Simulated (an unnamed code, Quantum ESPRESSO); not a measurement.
# Charging Be(0001), 4 layers, one monolayer of N on fcc sites, part 2 of 5

Aim: potential against charge for Be(0001), 4 layers, one monolayer of N on fcc sites facing a metal electrode, and the capacitance that follows.

Quantum ESPRESSO 7.5; plane-wave DFT, PBE, GBRV ultrasoft pseudopotentials; geometry by the unnamed code with PAW datasets.

So far. Step 2 (Relaxation with the unnamed code): The relaxation lowers the energy by 24 meV an atom. Held were the atoms numbered 1 and 2; the forces quoted are those on the free ones.

**3. SCF with pw.x: charge -0.0136 e**

ESM with bc3 puts vacuum below and a metal electrode at the cell's upper end, z = c/2, which holds the counter charge and sets the zero of potential. tot_charge counts missing electrons, so a negative value adds electrons. The energies and forces that the log prints for charged cells are not used here.

Level of this step: plane-wave DFT, PBE, GBRV ultrasoft pseudopotentials (Quantum ESPRESSO 7.5).

q0.in

```
&control
  prefix = 'q0'
  outdir = './out'
  pseudo_dir = './pseudo'
  calculation = 'scf'
  tprnfor = .true.
/
&system
  ibrav = 0
  nat = 5
  ntyp = 2
  ecutwfc = 40
  ecutrho = 200
  occupations = 'smearing'
  smearing = 'mv'
  degauss = 0.02
  assume_isolated = 'esm'
  esm_bc = 'bc3'
  tot_charge = -0.0136
/
&electrons
  conv_thr = 1e-08
  mixing_beta = 0.4
  electron_maxstep = 120
  mixing_mode = 'local-TF'
/
ATOMIC_SPECIES
  Be  9.0122  be_pbe_v1.4.uspp.F.UPF
  N   14.0070  n_pbe_v1.2.uspp.F.UPF
CELL_PARAMETERS angstrom
  2.29000000001942 0.00000000000000 0.00000000000000
  1.14500000000971 1.98319817468318 0.00000000000000
  0.00000000000000 0.00000000000000 23.38264500000000
ATOMIC_POSITIONS crystal
  Be  0.666666666667 0.666666666667 -0.079058285609
  Be  -0.000000000000 -0.000000000000 -0.002325520709
  Be  0.666666666667 0.666666666667 0.074038089127
  Be  -0.000000000000 -0.000000000000 0.159999755853
  N   0.333333333333 0.333333333333 0.206494681277
K_POINTS automatic
  12 12 1 0 0 0
```

Command:

```sh
$ OMP_NUM_THREADS=1 mpirun -n 2 pw.x -nk 2 -in q0.in > q0.out
```

The log of the run:

```text
Program PWSCF v.7.5 starts
[citation notice left out]

     Parallel version (MPI & OpenMP), running on       2 processor cores
     Number of MPI processes:                 2
     Threads/MPI process:                     1

     MPI processes distributed on     1 nodes
[...]
Current dimensions of program PWSCF are:
     Max number of different atomic species (ntypx) = 10
     Max number of k-points (npk) =  40000
     Max angular momentum in pseudopotentials (lmaxx) =  4
     Message from routine setup:
     using ibrav=0 with symmetry is DISCOURAGED, use correct ibrav instead

     K-points division:     npool     =       2
     Subspace diagonalization in iterative solution of the eigenvalue problem:
     a serial algorithm will be used

     G-vector sticks info
     --------------------
     sticks:   dense  smooth     PW     G-vecs:    dense   smooth      PW
     Sum         253     199     73                34207    24411    4929

     Using Slab Decomposition

     bravais-lattice index     =            0
     lattice parameter (alat)  =       4.3275  a.u.
     unit-cell volume          =     716.6248 (a.u.)^3
     number of atoms/cell      =            5
     number of atomic types    =            2
     number of electrons       =        21.01
     number of Kohn-Sham states=           15
     kinetic-energy cutoff     =      40.0000  Ry
     charge density cutoff     =     200.0000  Ry
     scf convergence threshold =      1.0E-08
     mixing beta               =       0.4000
     number of iterations used =            8  local-TF  mixing
     Exchange-correlation= SLA  PW   PBE  PBE
                           (   1   4   3   4   0   0   0)

     Effective Screening Medium Method
     =================================
     Boundary Conditions: Vacuum-Slab-Metal
     total charge in unit cell        =  -0.0136
     grid points for fit at edges     =        4

     celldm(1)=   4.327473  celldm(2)=   0.000000  celldm(3)=   0.000000
     celldm(4)=   0.000000  celldm(5)=   0.000000  celldm(6)=   0.000000

     crystal axes: (cart. coord. in units of alat)
               a(1) = (   1.000000   0.000000   0.000000 )
               a(2) = (   0.500000   0.866025   0.000000 )
               a(3) = (   0.000000   0.000000  10.210762 )

     reciprocal axes: (cart. coord. in units 2 pi/alat)
               b(1) = (  1.000000 -0.577350  0.000000 )
               b(2) = (  0.000000  1.154701  0.000000 )
               b(3) = (  0.000000  0.000000  0.097936 )

     PseudoPot. # 1 for Be read from file:
     ./pseudo/be_pbe_v1.4.uspp.F.UPF
     Pseudo is Ultrasoft, Zval =  4.0
     Generated by new atomic code, or converted to UPF format
     Using radial grid of  769 points,  6 beta functions with:
                l(1) =   0
                l(2) =   0
                l(3) =   0
                l(4) =   1
                l(5) =   1
                l(6) =   2
     Q(r) pseudized with 10 coefficients,  rinner =    1.000   1.000   1.000
                                                       1.000   1.000

     PseudoPot. # 2 for N  read from file:
     ./pseudo/n_pbe_v1.2.uspp.F.UPF
     Pseudo is Ultrasoft + core correction, Zval =  5.0
     Generated by new atomic code, or converted to UPF format
     Using radial grid of  729 points,  4 beta functions with:
                l(1) =   0
                l(2) =   0
                l(3) =   1
                l(4) =   1
     Q(r) pseudized with  8 coefficients,  rinner =    0.900   0.900   0.900

     atomic species   valence    mass     pseudopotential
     Be                4.00     9.01220     Be( 1.00)
     N                 5.00    14.00700     N ( 1.00)

      6 Sym. Ops. (no inversion) found

   Cartesian axes

     site n.     atom                  positions (alat units)
         1        Be     tau(   1) = (   1.0000000   0.5773503  -0.8072453  )
         2        Be     tau(   2) = (  -0.0000000  -0.0000000  -0.0237453  )
         3        Be     tau(   3) = (   1.0000000   0.5773503   0.7559853  )
         4        Be     tau(   4) = (   0.0000000   0.0000000   1.6337194  )
         5        N      tau(   5) = (   0.5000000   0.2886751   2.1084680  )

     number of k points=    19  Marzari-Vanderbilt smearing, width (Ry)=  0.0200
                       cart. coord. in units 2pi/alat
        k(    1) = (   0.0000000   0.0000000   0.0000000), wk =   0.0138889
        k(    2) = (   0.0000000   0.0962250   0.0000000), wk =   0.0833333
        k(    3) = (   0.0000000   0.1924501   0.0000000), wk =   0.0833333
        k(    4) = (   0.0000000   0.2886751   0.0000000), wk =   0.0833333
        k(    5) = (   0.0000000   0.3849002   0.0000000), wk =   0.0833333
        k(    6) = (   0.0000000   0.4811252   0.0000000), wk =   0.0833333
        k(    7) = (   0.0000000  -0.5773503   0.0000000), wk =   0.0416667
        k(    8) = (   0.0833333   0.1443376   0.0000000), wk =   0.0833333
        k(    9) = (   0.0833333   0.2405626   0.0000000), wk =   0.1666667
        k(   10) = (   0.0833333   0.3367877   0.0000000), wk =   0.1666667
[...]
k(   19) = (   0.3333333  -0.5773503   0.0000000), wk =   0.0277778

     Dense  grid:    34207 G-vectors     FFT dimensions: (  20,  20, 200)

     Smooth grid:    24411 G-vectors     FFT dimensions: (  18,  18, 180)

     Initial potential from superposition of free atoms

     starting charge      20.9994, renormalised to      21.0136

     negative rho (up, down):  9.957E-05 0.000E+00
     Starting wfcs are   24 randomized atomic wfcs

     Self-consistent Calculation

     iteration #  1     ecut=    40.00 Ry     beta= 0.40
     Davidson diagonalization with overlap
     ethr =  1.00E-02,  avg # of iterations =  5.1

     negative rho (up, down):  8.173E-04 0.000E+00

     total energy              =    -132.72617143 Ry
     estimated scf accuracy    <       5.02308003 Ry

     iteration #  2     ecut=    40.00 Ry     beta= 0.40
[...]
negative rho (up, down):  1.371E-03 0.000E+00

[...]
total energy              =    -132.83379960 Ry
     estimated scf accuracy    <       0.13266653 Ry

     iteration #  3     ecut=    40.00 Ry     beta= 0.40
[...]
c_bands:  1 eigenvalues not converged
[...]
total energy              =    -132.90619298 Ry
     estimated scf accuracy    <       0.01311474 Ry

     iteration #  8     ecut=    40.00 Ry     beta= 0.40
[...]
negative rho (up, down):  5.963E-06 0.000E+00

[...]
total energy              =    -132.90748116 Ry
     estimated scf accuracy    <       0.00916282 Ry

     iteration #  9     ecut=    40.00 Ry     beta= 0.40
[...]
negative rho (up, down):  3.589E-04 0.000E+00

[...]
total energy              =    -132.90846613 Ry
     estimated scf accuracy    <       0.00396551 Ry

     iteration # 10     ecut=    40.00 Ry     beta= 0.40
[...]
c_bands:  2 eigenvalues not converged
     c_bands:  2 eigenvalues not converged
     c_bands:  2 eigenvalues not converged
     c_bands:  2 eigenvalues not converged
     c_bands:  1 eigenvalues not converged
     c_bands:  2 eigenvalues not converged
     c_bands:  1 eigenvalues not converged
[...]
negative rho (up, down):  9.507E-04 0.000E+00

[...]
total energy              =    -132.90961772 Ry
     estimated scf accuracy    <       0.00375198 Ry

     iteration # 11     ecut=    40.00 Ry     beta= 0.40
[...]
c_bands:  1 eigenvalues not converged
     c_bands:  1 eigenvalues not converged
     c_bands:  2 eigenvalues not converged
[...]
negative rho (up, down):  1.849E-03 0.000E+00

[...]
total energy              =    -132.90957993 Ry
     estimated scf accuracy    <       0.00248428 Ry

     iteration # 12     ecut=    40.00 Ry     beta= 0.40
[...]
c_bands:  2 eigenvalues not converged
     c_bands:  2 eigenvalues not converged
[...]
negative rho (up, down):  1.120E-03 0.000E+00

[...]
total energy              =    -132.90955719 Ry
     estimated scf accuracy    <       0.00103235 Ry

     iteration # 13     ecut=    40.00 Ry     beta= 0.40
[...]
c_bands:  1 eigenvalues not converged
     c_bands:  2 eigenvalues not converged
     c_bands:  2 eigenvalues not converged
     c_bands:  2 eigenvalues not converged
[...]
negative rho (up, down):  1.814E-04 0.000E+00

[...]
total energy              =    -132.90940978 Ry
     estimated scf accuracy    <       0.00216582 Ry

     iteration # 14     ecut=    40.00 Ry     beta= 0.40
[...]
c_bands:  1 eigenvalues not converged
     c_bands:  1 eigenvalues not converged
[...]
negative rho (up, down):  3.230E-04 0.000E+00

[...]
total energy              =    -132.90788628 Ry
     estimated scf accuracy    <       0.00077408 Ry

[...]
iteration # 20     ecut=    40.00 Ry     beta= 0.40
[...]
negative rho (up, down):  1.772E-04 0.000E+00

[...]
total energy              =    -132.90854317 Ry
     estimated scf accuracy    <       0.00001036 Ry

     iteration # 21     ecut=    40.00 Ry     beta= 0.40
[...]
negative rho (up, down):  2.073E-04 0.000E+00

[...]
total energy              =    -132.90851227 Ry
     estimated scf accuracy    <       0.00000236 Ry

     iteration # 22     ecut=    40.00 Ry     beta= 0.40
[...]
c_bands:  1 eigenvalues not converged
[...]
negative rho (up, down):  1.797E-04 0.000E+00

[...]
total energy              =    -132.90850351 Ry
     estimated scf accuracy    <       0.00000073 Ry

     iteration # 23     ecut=    40.00 Ry     beta= 0.40
[...]
c_bands:  1 eigenvalues not converged
[...]
negative rho (up, down):  1.506E-04 0.000E+00

[...]
total energy              =    -132.90852086 Ry
     estimated scf accuracy    <       0.00000019 Ry

     iteration # 24     ecut=    40.00 Ry     beta= 0.40
[...]
negative rho (up, down):  1.497E-04 0.000E+00

[...]
total energy              =    -132.90852502 Ry
     estimated scf accuracy    <       0.00000005 Ry

     iteration # 25     ecut=    40.00 Ry     beta= 0.40
[...]
negative rho (up, down):  1.469E-04 0.000E+00

[...]
total energy              =    -132.90852546 Ry
     estimated scf accuracy    <       0.00000004 Ry

     iteration # 26     ecut=    40.00 Ry     beta= 0.40
[...]
negative rho (up, down):  1.445E-04 0.000E+00

[...]
total energy              =    -132.90852598 Ry
     estimated scf accuracy    <       0.00000001 Ry

     iteration # 27     ecut=    40.00 Ry     beta= 0.40
[...]
c_bands:  1 eigenvalues not converged
[...]
negative rho (up, down):  1.447E-04 0.000E+00

[...]
End of self-consistent calculation

          k = 0.0000 0.0000 0.0000 (  3131 PWs)   bands (ev):

  -104.3217-104.0016-103.9679-103.9383 -22.3282 -14.7559 -13.2355 -11.2429
    -8.3252  -7.0937  -1.7694  -1.7694  -1.3166   0.0682   0.5194

          k = 0.0000 0.0962 0.0000 (  3133 PWs)   bands (ev):

  -104.3209-104.0008-103.9670-103.9376 -22.1469 -14.5574 -13.0329 -11.0420
    -8.1641  -6.8667  -2.4290  -1.9649  -1.1825   0.3136   0.7760

          k = 0.0000 0.1925 0.0000 (  3107 PWs)   bands (ev):

  -104.3186-103.9985-103.9646-103.9354 -21.6105 -13.9624 -12.4289 -10.4509
    -7.6993  -6.1939  -4.1384  -2.4663  -0.8212   1.0434   1.5429

          k = 0.0000 0.2887 0.0000 (  3068 PWs)   bands (ev):

  -104.3156-103.9953-103.9613-103.9325 -20.7470 -12.9743 -11.4404  -9.5248
    -7.0725  -6.2878  -5.0836  -3.0873  -0.4745   2.1541   2.7673

          k = 0.0000 0.3849 0.0000 (  3052 PWs)   bands (ev):

  -104.3126-103.9923-103.9581-103.9297 -19.6311 -11.6108 -10.1737  -9.0229
    -8.0021  -6.0657  -3.7779  -3.6498  -1.0526   1.0950   2.6534

          k = 0.0000 0.4811 0.0000 (  3036 PWs)   bands (ev):

  -104.3104-103.9900-103.9557-103.9276 -18.4789 -10.9992  -9.8951  -8.4525
    -7.0481  -5.8463  -4.0314  -3.4404  -1.4730  -0.7819   1.0415

[...]
the Fermi energy is    -4.7843 ev

!    total energy              =    -132.90852680 Ry
     estimated scf accuracy    <          4.7E-09 Ry
     smearing contrib. (-TS)   =       0.00032194 Ry
     internal energy E=F+TS    =    -132.90884873 Ry

     The total energy is F=E-TS. E is the sum of the following terms:
     one-electron contribution =  -10945.75588164 Ry
     hartree contribution      =    5453.74671950 Ry
     xc contribution           =     -25.49891956 Ry
     ewald contribution        =    5384.59923296 Ry

     convergence has been achieved in  27 iterations

     negative rho (up, down):  1.447E-04 0.000E+00

     Forces acting on atoms (cartesian axes, Ry/au):

     atom    1 type  1   force =     0.00000000    0.00000000   -0.00198479
     atom    2 type  1   force =     0.00000000    0.00000000    0.00203047
     atom    3 type  1   force =     0.00000000    0.00000000   -0.00031136
     atom    4 type  1   force =    -0.00000000   -0.00000000   -0.00194877
     atom    5 type  2   force =     0.00000000    0.00000000    0.00209603

     Total force =     0.004044     Total SCF correction =     0.000149

[...]
=------------------------------------------------------------------------------=
   JOB DONE.
=------------------------------------------------------------------------------=
[...]
```

Numbers from this step:

| Item | Value |
| --- | --- |
| Fermi energy | -4.784 eV |
| vacuum line at the lower end of the cell, over the Fermi level | 5.250 eV |
| slope of the potential above | -0.5427 eV/Å |
| vacuum line at the upper end of the cell, over the Fermi level | 4.784 eV |

The potential energy, planar mean oscillates, so the rows of the table below give means over windows of 1.87 Å about each position, cut where the curve ends. Its maxima inside the range that stand out by 2 % of the span (Å: eV): -0.9: -1.09, 0.8: -1.32, 2.7: -0.420, 4.2: -7.41, 6.4: 7.49. Its minima: -1.9: -7.13, 0.0: -7.40, 1.8: -7.73, 3.5: -7.95, 4.8: -17.0.

Electrostatic potential energy of an electron; zero at the Fermi level. Table of potential energy, planar mean by z; means over each step:

```
 z (Å)  potential energy, planar mean (eV)
-10.75                                5.25
 -8.88                                5.25
 -7.01                                5.25
 -5.14                                5.23
 -3.27                                3.05
 -1.40                               -4.64
  0.47                               -4.98
  2.34                               -4.39
  4.21                               -9.92
  6.08                                5.49
  7.95                                6.81
  9.82                                5.80
```

The run needed 27 iterations to bring the estimated error under 1e-08 Ry.

Inside the slab this potential holds the local part of the pseudopotentials, which can be repulsive at the nuclei; only its value in the vacuum has a meaning of its own.

Gauss's law asks for a slope of 180.95 q/A = -0.542 eV/Å in the gap; the run gives -0.543.

**4. Ground state: charge -0.0068 e**

The charge is stepped; where the run before has converged, its density is the start.

q1.in, as its differences from the input of step 3:

```diff
@@ -1,3 +1,3 @@
 &control
-  prefix = 'q0'
+  prefix = 'q1'
   outdir = './out'
@@ -18,3 +18,3 @@
   esm_bc = 'bc3'
-  tot_charge = -0.0136
+  tot_charge = -0.0068
 /
@@ -25,2 +25,3 @@
   mixing_mode = 'local-TF'
+  startingpot = 'file'
 /
```

Command:

```sh
$ cp -r out/q0.save out/q1.save
$ OMP_NUM_THREADS=1 mpirun -n 2 pw.x -nk 2 -in q1.in > q1.out
```

The log of the run:

```text
[banner, memory and clock lines left out]
Program PWSCF v.7.5 starts
[...]
Message from routine setup:
[...]
number of electrons       =        21.01
     number of Kohn-Sham states=           15
     kinetic-energy cutoff     =      40.0000  Ry
     charge density cutoff     =     200.0000  Ry
[...]
number of k points=    19  Marzari-Vanderbilt smearing, width (Ry)=  0.0200
[...]
Dense  grid:    34207 G-vectors     FFT dimensions: (  20,  20, 200)
[...]
The initial density is read from file :
[...]
negative rho (up, down):  1.447E-04 0.000E+00
     Starting wfcs are   24 randomized atomic wfcs
[...]
negative rho (up, down):  2.418E-04 0.000E+00
[...]
estimated scf accuracy    <       0.14047872 Ry
[...]
negative rho (up, down):  6.316E-04 0.000E+00
[...]
estimated scf accuracy    <       0.04940364 Ry
[...]
negative rho (up, down):  5.445E-04 0.000E+00
[...]
estimated scf accuracy    <       0.00622748 Ry
[...]
negative rho (up, down):  6.790E-04 0.000E+00
[...]
estimated scf accuracy    <       0.00454646 Ry
[...]
negative rho (up, down):  4.304E-04 0.000E+00
[...]
estimated scf accuracy    <       0.00048116 Ry
[...]
negative rho (up, down):  1.506E-04 0.000E+00
[...]
estimated scf accuracy    <       0.00018277 Ry
[...]
negative rho (up, down):  4.617E-05 0.000E+00
[...]
estimated scf accuracy    <       0.00094319 Ry
[...]
negative rho (up, down):  1.164E-05 0.000E+00
[...]
estimated scf accuracy    <       0.00002484 Ry
[...]
negative rho (up, down):  1.011E-05 0.000E+00
[...]
estimated scf accuracy    <       0.00016752 Ry
[...]
negative rho (up, down):  4.758E-05 0.000E+00
[...]
estimated scf accuracy    <       0.00017437 Ry
[...]
negative rho (up, down):  5.016E-05 0.000E+00
[...]
estimated scf accuracy    <       0.00000734 Ry
[...]
negative rho (up, down):  2.158E-05 0.000E+00
[...]
estimated scf accuracy    <       0.00001866 Ry
[...]
negative rho (up, down):  4.682E-05 0.000E+00
[...]
estimated scf accuracy    <       0.00000219 Ry
[...]
negative rho (up, down):  4.138E-05 0.000E+00
[...]
estimated scf accuracy    <       0.00000398 Ry
[...]
negative rho (up, down):  9.202E-05 0.000E+00
[...]
estimated scf accuracy    <       0.00000094 Ry
[...]
negative rho (up, down):  8.769E-05 0.000E+00
[...]
estimated scf accuracy    <       0.00000050 Ry
[...]
negative rho (up, down):  1.293E-04 0.000E+00
[...]
estimated scf accuracy    <       0.00000015 Ry
[...]
negative rho (up, down):  1.362E-04 0.000E+00
[...]
estimated scf accuracy    <       0.00000005 Ry
[...]
negative rho (up, down):  1.467E-04 0.000E+00
[...]
the Fermi energy is    -6.4374 ev
!    total energy              =    -132.90572306 Ry
     estimated scf accuracy    <          8.5E-09 Ry
     smearing contrib. (-TS)   =       0.00034127 Ry
     internal energy E=F+TS    =    -132.90606434 Ry
[...]
one-electron contribution =  -10943.22389699 Ry
     hartree contribution      =    5451.21212695 Ry
     xc contribution           =     -25.49352726 Ry
     ewald contribution        =    5384.59923296 Ry
     convergence has been achieved in  19 iterations
     negative rho (up, down):  1.467E-04 0.000E+00
[...]
Total force =     0.004659     Total SCF correction =     0.000231
[...]
```

This step gave:

| Item | Value |
| --- | --- |
| Fermi energy | -6.437 eV |
| vacuum line at the lower end of the cell, over the Fermi level | 5.261 eV |
| slope of the potential above | -0.2714 eV/Å |
| vacuum line at the upper end of the cell, over the Fermi level | 6.437 eV |

The electrode's potential over the Fermi level goes from 4.784 to 6.437 eV, the far face's from 5.250 to 5.261 eV.

(Continued in part 3 of 5.)

[Logs are printed without paths, hosts, clocks, repeated set-up lines and the standing remarks that a program may print on its own settings, such as how far it seeks lower states.]

[Hosts, paths, dates, database ids (printed as entryN), source tags and the programs' standing remarks are cut or masked in the printed files.]

[Maps of the electrostatic potential energy from the unnamed code leave out the sawtooth potential of an applied field or a dipole correction, so their vacuum need not be flat; planar profiles and work functions include it.]
